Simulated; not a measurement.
# Lattice dynamics of (ZnS)1(ZnSe)3 [0001] superlattice, started as wurtzite, part 3 of 3

How does (ZnS)1(ZnSe)3 [0001] superlattice, started as wurtzite vibrate, and is this structure a minimum?

DFT LDA, scalar-relativistic, plane waves, PAW.

So far. Step 3 (Tight relaxation): The largest force component left is 0.69 meV/Å and the pressure is -0.001 GPa, within the tolerances set. The cell now holds 20.81 Å³/atom. The relaxed cell has a = 3.881, c = 12.767 Å (conventional setting).

The structure was built from a prototype and need not be the compound's stable phase.

## (4) Linear response at the zone centre (continued)

Static dielectric tensor (ions relaxed, fixed cell):

```
9.41 0.00 0.00
0.00 9.41 0.00
0.00 0.00 9.91
```

Transverse modes. Lines of the infrared spectrum (strongest = 100):

```
position (cm⁻¹)  relative intensity
             44                 0.0
             47                 0.0
             59                 0.0
            120                 0.2
            128                 0.2
            184                 0.0
            219                  59
            222                  11
            223                 0.0
            226                 100
            233                  19
            246                 0.2
            265                  73
            324                  28
```

Activity x (w_L - w)^4 (n + 1)/w, 532 nm, 300 K; the tensors are static ones, while 532 nm light lies above the computed direct gap, where resonance would change the heights; modes without the macroscopic field alone. Lines of the Raman spectrum (strongest = 100):

```
position (cm⁻¹)  relative intensity
             44                 6.8
             47                 9.4
             59                 4.7
            120                 100
            128                 2.6
            184                  67
            219                  10
            222                 0.3
            223                 0.3
            226                 2.5
            233                 5.6
            246                  66
            265                  26
            324                  19
```

Static second-order susceptibility (pm/V), twice the coefficient d of second-harmonic generation. Second order susceptibility, by row:

```
field along     xx     yy     zz     yz     xz     xy
          x      0      0      0      0  -14.4  -3.78
          y  -3.78   3.78      0  -14.4      0      0
          z  -14.4  -14.4  51.34      0      0      0
```

Before it was imposed, the acoustic sum rule was missed by 8.6e-5 eV/Å² and the charge sum rule by 0.028 e. Small misses are needed for a sound result but don't prove that mesh and cutoff are converged. The lowest optical mode is real, 44.2 cm⁻¹.

The log warns of the k mesh: “the force constants stand on the 9×9×2 k-mesh, whose period is 9.05 times the interband length at k = (0.0000, 0.0000, 0.0000), direct gap 1.357 eV, under 14: take them and everything formed from them as unconverged”.

## (5) Another isotope, element S, natural mass 32.06 amu

An isotope changes the mass and not the force constants, so no new electronic calculation is needed; the shifts show which modes move this element.

The same force constants with the mass of S changed from 32.060 to 33.968 u (phonopy, no LO-TO term). Both lists are sorted by frequency; levels can cross, so a row need not hold one and the same mode. Modes under 3 cm⁻¹ are left out. Isotope shifts, by row:

```
    q  rank  natural mass (cm⁻¹)  changed mass (cm⁻¹)
0 0 0     4                44.18                44.17
0 0 0     5                44.18                44.17
0 0 0     6                46.56                46.49
0 0 0     7                46.56                46.49
0 0 0     8                59.35                59.05
0 0 0     9                59.35                59.05
0 0 0    10                119.6                119.6
0 0 0    11                128.4                  128
0 0 0    12                184.3                184.1
0 0 0    13                219.2                219.1
0 0 0    14                221.8                221.8
0 0 0    15                221.8                221.8
0 0 0    16                223.3                223.3
0 0 0    17                223.3                223.3
0 0 0    18                225.5                225.5
0 0 0    19                225.5                225.5
0 0 0    20                233.4                233.3
0 0 0    21                245.5                245.5
0 0 0    22                265.1                259.8
0 0 0    23                265.1                259.8
0 0 0    24                323.9                316.7
```

A mode of this element alone would shift by -2.85 %. The highest zone-centre frequency without the field goes from 323.9 to 316.7 cm⁻¹ (-2.2 %). The product of the frequency ratios over all optical modes at Γ is 0.921; the product rule, (m/m′)^(3k/2) (M′/M)^(3/2) with k = 1 such atoms and M the mass of the cell, gives 0.922.

## (6) Isotope substitution, element Se, natural mass 78.971 amu

The same for Se, from 78.97 to 81.92 u.

The same force constants with the mass of Se changed from 78.971 to 81.917 u (phonopy, no LO-TO term). Both lists are sorted by frequency; levels can cross, so a row need not hold one and the same mode. Modes under 3 cm⁻¹ are left out. Isotope shifts, by row:

```
    q  rank  natural mass (cm⁻¹)  changed mass (cm⁻¹)
0 0 0     4                44.18                43.76
0 0 0     5                44.18                43.76
0 0 0     6                46.56                46.19
0 0 0     7                46.56                46.19
0 0 0     8                59.35                59.16
0 0 0     9                59.35                59.16
0 0 0    10                119.6                118.5
0 0 0    11                128.4                127.7
0 0 0    12                184.3                183.7
0 0 0    13                219.2                  217
0 0 0    14                221.8                219.8
0 0 0    15                221.8                219.8
0 0 0    16                223.3                221.3
0 0 0    17                223.3                221.3
0 0 0    18                225.5                223.6
0 0 0    19                225.5                223.6
0 0 0    20                233.4                231.2
0 0 0    21                245.5                243.3
0 0 0    22                265.1                265.1
0 0 0    23                265.1                265.1
0 0 0    24                323.9                323.8
```

A mode of this element alone would shift by -1.81 %. The highest zone-centre frequency without the field goes from 323.9 to 323.8 cm⁻¹ (-0.0 %). The product of the frequency ratios over all optical modes at Γ is 0.869; the product rule, (m/m′)^(3k/2) (M′/M)^(3/2) with k = 3 such atoms and M the mass of the cell, gives 0.869.

## (7) Another isotope, element Zn, natural mass 65.38 amu

The same for Zn, from 65.38 to 67.92 u.

The same force constants with the mass of Zn changed from 65.380 to 67.925 u (phonopy, no LO-TO term). Both lists are sorted by frequency; levels can cross, so a row need not hold one and the same mode. Modes under 3 cm⁻¹ are left out. Isotope shifts, by row:

```
    q  rank  natural mass (cm⁻¹)  changed mass (cm⁻¹)
0 0 0     4                44.18                43.77
0 0 0     5                44.18                43.77
0 0 0     6                46.56                 46.1
0 0 0     7                46.56                 46.1
0 0 0     8                59.35                 58.6
0 0 0     9                59.35                 58.6
0 0 0    10                119.6                118.5
0 0 0    11                128.4                126.9
0 0 0    12                184.3                181.5
0 0 0    13                219.2                217.3
0 0 0    14                221.8                219.6
0 0 0    15                221.8                219.6
0 0 0    16                223.3                221.1
0 0 0    17                223.3                221.1
0 0 0    18                225.5                223.2
0 0 0    19                225.5                223.2
0 0 0    20                233.4                231.5
0 0 0    21                245.5                243.2
0 0 0    22                265.1                263.7
0 0 0    23                265.1                263.7
0 0 0    24                323.9                322.7
```

A mode of this element alone would shift by -1.89 %. The highest zone-centre frequency without the field goes from 323.9 to 322.7 cm⁻¹ (-0.4 %). The product of the frequency ratios over all optical modes at Γ is 0.818; the product rule, (m/m′)^(3k/2) (M′/M)^(3/2) with k = 4 such atoms and M the mass of the cell, gives 0.818.

## (8) Summary of results

```
space group after relaxation (within 0.01 Å)            : P3m1
volume per atom                                         : 20.8 Å³
gap on the k-mesh                                       : 1.36 eV
highest optical mode at the zone centre (no LO-TO term) : 324 cm⁻¹
top of the zone-centre spectrum with the field          : 336 cm⁻¹
lowest optical zone-centre mode                         : 44.2 cm⁻¹
mean high-frequency dielectric constant                 : 7.02
mean static dielectric constant                         : 9.58
largest Born charge (third of the trace)                : -2.07 e
imaginary modes at Γ (the only wavevector solved)       : none
```

The structure is stable against zone-centre distortions, since no mode there is imaginary; other wavevectors were not solved, so zone-boundary instabilities are untested. Without the field, the optical modes at Γ span 44 to 324 cm⁻¹. No dispersion was computed. The highest mode in this list at Γ, 323.9 cm⁻¹, is mostly motion of S (78 % of the kinetic energy). With the macroscopic field of the longitudinal modes the top of the zone-centre spectrum lies at 336 cm⁻¹, against 324 cm⁻¹ without it. Lattice motion raises the mean dielectric constant from 7.024 to 9.578. The strongest infrared line is at 226 cm⁻¹. Averaged over orientations, the strongest Raman line at 532 nm and 300 K is at 120 cm⁻¹, among the modes without the field; their longitudinal partners can be Raman active too. The tensors are the static, non-resonant ones, while 532 nm light (2.33 eV) lies above the computed gap. With the field response the log warns that the k mesh is coarse for the force constants too, so the frequencies may not be converged. The starting cell was built on a prototype and not taken from a measurement, so the phase need not exist. These are harmonic frequencies at zero temperature: anharmonic shifts, linewidths and thermal expansion are left out.

Wall times in the study that this comes from, which may hold more runs than are used here (LDA, Zn4Se3S, 8 atoms, cutoff 420 eV), all on 8 threads of Intel Xeon 6975P-C (Granite Rapids), shared host:

| run | k-mesh | runs | wall time |
| --- | --- | --- | --- |
| SCF | 6×6×2 | 1 | 1.1 s |
| cell relaxation | 9×9×2 | 2 | 5.2 to 12 s each |
| DFPT phonons and Raman tensors | 9×9×2 | 1 | 16 min |

[Logs are printed without paths, hosts, clocks, repeated set-up lines and the standing remarks that a program may print on its own settings, such as how far it seeks lower states.]

[Hosts, paths, dates, database ids (printed as entryN), source tags and the programs' standing remarks are cut or masked in the printed files.]
